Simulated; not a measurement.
# Changed inputs in constrained RPA: Tl2TcCl6 (started from the K2PtCl6 type) (Fm-3m), part 2 of 2

Wanted: the sensitivity and cost of U and J for Tl2TcCl6 (started from the K2PtCl6 type) (Fm-3m).

Constrained RPA on PBE, plane waves, PAW.

So far. Step 3 (Changed: 4×4×4 mesh): On the Tc t2g shell, screening brings the on-site interaction from 10.6 eV down to U = 2.72 eV. Step 4 (Changed: accuracy high): On the Tc t2g shell, screening brings the on-site interaction from 10.7 eV down to U = 2.73 eV.

The structure was built from a prototype and need not be the compound's stable phase.

### 7. Changed: volume -6 %

The cell differs from the one that the last finished run ended in (a 7.044 → 6.900 Å, b 7.044 → 6.900 Å, c 7.044 → 6.900 Å).

Input file input.yaml:

```yaml
crystal:
  lattice:
    - [4.8788399189, 0.0, 4.8788399189]
    - [4.8788399189, 4.8788399189, 0.0]
    - [0.0, 4.8788399189, 4.8788399189]
  atoms:
    - { symbol: Tl, position: [0.25, 0.25, 0.25] }
    - { symbol: Tl, position: [0.75, 0.75, 0.75] }
    - { symbol: Tc, position: [0.0, 0.0, 0.0] }
    - { symbol: Cl, position: [0.23597995, 0.23597995, 0.76402005] }
    - { symbol: Cl, position: [0.76402005, 0.76402005, 0.23597995] }
    - { symbol: Cl, position: [0.23597995, 0.76402005, 0.23597995] }
    - { symbol: Cl, position: [0.76402005, 0.23597995, 0.76402005] }
    - { symbol: Cl, position: [0.76402005, 0.23597995, 0.23597995] }
    - { symbol: Cl, position: [0.23597995, 0.76402005, 0.76402005] }
kpoints:
  mp_grid: { grid: [4, 4, 4] }
hamiltonian:
  xc: pbe
scf:
  occupations: { method: gaussian, width: 0.08 }
  n_extra_bands: 19
  max_iter: 150
  lower_state_search: "off"
output:
  crpa:
    kmesh: [2, 2, 2]
    target_bands: [v2, c1]
    projections: [{ species: Tc, l: d, shell: 4, orbitals: [dxz, dyz, dxy] }]
  local_orbitals:
    kmesh: [4, 4, 4]
    orbitals: [{ species: Tc, l: d, shell: 4, orbitals: [dxz, dyz, dxy] }]
    window: { bands: [v2, c1] }
    seedname: lo
```

Launch:

```console
$ dft run input.yaml --threads 4 --pin off --max-ram 14745MiB --backend cpu --events-out ev --progress --plain --runs-dir out
```

Numbers of over 12 decimals in the logs are rounded to 6 here.

What it wrote:

```text
[...]
Crystal: 9 atoms, lattice volume = 232.263 Å³
Basis set: ecut = 500 eV, 5961 PW (Γ)
Bands: 61, of which v1, the nominal top of the filled ones, is band 42 counted from 1 (41 counted from 0)
Symmetry: 48 space group operations
[...]
k-points: 8 of 64
[...]
k-point 7: bands = [... 38 lower, 3.5495, 3.5495, 5.6426, 5.6426, 5.7361, 7.9767, 8.4989, 8.7317, ... 15 higher]
[...]
χ-basis size per q: N_G = 832..869
[...]
Site 2, 4D, 3 of 5 d orbitals (Wannier functions 1, 2, 3; wannier90's mr 2, 3, 5):
      screened: U = 2.6200 eV, U' = 2.0772 eV, J = 0.2334 eV
      screened, to within: U = 6.6e-3 eV, U' = 6.6e-3 eV, J = 5.5e-4 eV
      bare: V = 10.5360 eV, V' = 9.7255 eV, J = 0.3400 eV
[...]
[key lines of the parts left out:]
SCF converged after 10 iterations
Free energy (F): -34770.660089 eV
Fermi energy:    5.513757 eV
```

Elapsed: 34 s, on 4 threads of Arm Neoverse V1, shared host; peak memory 1.3 GiB; 2.1 min of CPU time.

This step gave:

```
U                                                 : 2.620 eV
U prime (inter-orbital)                           : 2.077 eV
J                                                 : 0.2334 eV
bare V                                            : 10.54 eV
bare J                                            : 0.3400 eV
stated bound on U                                 : 0.006513 eV
U over bare V                                     : 0.2487
electrons in the window                           : 3.000
head of the constrained inverse dielectric matrix : 0.2116
least eigenvalue of the projection's overlap      : 0.6022
target functions                                  : 3
bands in the sums                                 : 86
r.m.s. miss of the model bands                    : 0.001376 eV
width of the target bands                         : 0.6913 eV
weight of the projected orbitals in the window    : 0.6750
```

On the Tc t2g shell, screening brings the on-site interaction from 10.5 eV down to U = 2.62 eV.

### 8. Changed: LDA

This step: constrained RPA on LDA, plane waves, PAW.

Edit input.yaml of step 7 so:

```diff
@@ -2,5 +2,5 @@
   lattice:
-    - [4.8788399189, 0.0, 4.8788399189]
-    - [4.8788399189, 4.8788399189, 0.0]
-    - [0.0, 4.8788399189, 4.8788399189]
+    - [4.98051154, 0.0, 4.98051154]
+    - [4.98051154, 4.98051154, 0.0]
+    - [0.0, 4.98051154, 4.98051154]
   atoms:
@@ -18,3 +18,3 @@
 hamiltonian:
-  xc: pbe
+  xc: lda
 scf:
@@ -29,6 +29 @@
     projections: [{ species: Tc, l: d, shell: 4, orbitals: [dxz, dyz, dxy] }]
-  local_orbitals:
-    kmesh: [4, 4, 4]
-    orbitals: [{ species: Tc, l: d, shell: 4, orbitals: [dxz, dyz, dxy] }]
-    window: { bands: [v2, c1] }
-    seedname: lo
```

What it wrote:

```text
[...]
Crystal: 9 atoms, lattice volume = 247.088 Å³
Basis set: ecut = 500 eV, 6231 PW (Γ)
Bands: 61, of which v1, the nominal top of the filled ones, is band 42 counted from 1 (41 counted from 0)
Symmetry: 48 space group operations
[...]
k-points: 8 of 64
[...]
k-point 7: bands = [... 38 lower, 2.6148, 2.6148, 4.5762, 4.5762, 4.6718, 6.6663, 7.1583, 7.4468, ... 15 higher]
[...]
χ-basis size per q: N_G = 886..894
[...]
Site 2, 4D, 3 of 5 d orbitals (Wannier functions 1, 2, 3; wannier90's mr 2, 3, 5):
      screened: U = 2.5912 eV, U' = 2.0447 eV, J = 0.2356 eV
      screened, to within: U = 6.6e-3 eV, U' = 6.6e-3 eV, J = 5.4e-4 eV
      bare: V = 10.5928 eV, V' = 9.7770 eV, J = 0.3449 eV
[...]
[key lines of the parts left out:]
SCF converged after 10 iterations
Free energy (F): -33845.459350 eV
Fermi energy:    4.463960 eV
```

It took 35 s on 4 threads; peak memory 1.3 GiB; 2.1 min of CPU time.

Numbers from this step:

- U: 2.591 eV
- U prime (inter-orbital): 2.045 eV
- J: 0.2356 eV
- bare V: 10.59 eV
- bare J: 0.3449 eV
- stated bound on U: 0.006593 eV
- U over bare V: 0.2446
- electrons in the window: 3.000
- head of the constrained inverse dielectric matrix: 0.2114
- least eigenvalue of the projection's overlap: 0.6169
- target functions: 3
- bands in the sums: 86
- width of the target bands: 0.6255 eV
- weight of the projected orbitals in the window: 0.6833

On the Tc t2g shell, screening brings the on-site interaction from 10.6 eV down to U = 2.59 eV.

### 9. Side by side

Times are wall times on 4 threads of Arm Neoverse V1, shared host, good to a factor of about two.

```tsv
run	bare V (eV)	U (eV)	J (eV)	bound on U (eV)	width (eV)	time
target window	10.75	2.731	0.242	0.0069	0.58	38 s
4×4×4 mesh	10.58	2.721	0.239	0.0071	0.58	5.2 min
accuracy high	10.75	2.732	0.242	0.0003	0.58	59 s
volume -6 %	10.54	2.620	0.233	0.0065	0.69	34 s
LDA	10.59	2.591	0.236	0.0066	0.63	35 s
```

### 10. Results

```
target window : U 2.73 eV, J 0.24 eV
4×4×4 mesh    : U 2.72 eV, J 0.24 eV
accuracy high : U 2.73 eV, J 0.24 eV
volume -6 %   : U 2.62 eV, J 0.23 eV
LDA           : U 2.59 eV, J 0.24 eV
```

4×4×4 mesh moves U by −0.01 eV (within the solver's bounds, for the mean over orbitals) at 8.2 times the time. Accuracy high moves U by +0.001 eV (within the solver's bounds, for the mean over orbitals). Volume -6 % moves U by −0.11 eV. LDA moves U by −0.14 eV. The printed bound covers the solver alone, not the mesh. The parent state is non-magnetic and the interaction static (zero frequency); U depends on the window and the orbitals, so it belongs to this model alone. Spin-orbit coupling, which is strong for atoms this heavy, is left out. Coarse meshes can leave U off its limit, most where the target bands are metallic.

[Paths, hosts, dates, memory and timing lines, banners, echoed tables and standing remarks are left out of the program output.]

[Logs are printed without paths, hosts, clocks, repeated set-up lines and the standing remarks that a program may print on its own settings, such as how far it seeks lower states.]

[Runs of the session that timed out or met a known fault of the program may be left out.]

[Hosts, paths, dates, database ids (printed as entryN), source tags and the programs' standing remarks are cut or masked in the printed files.]
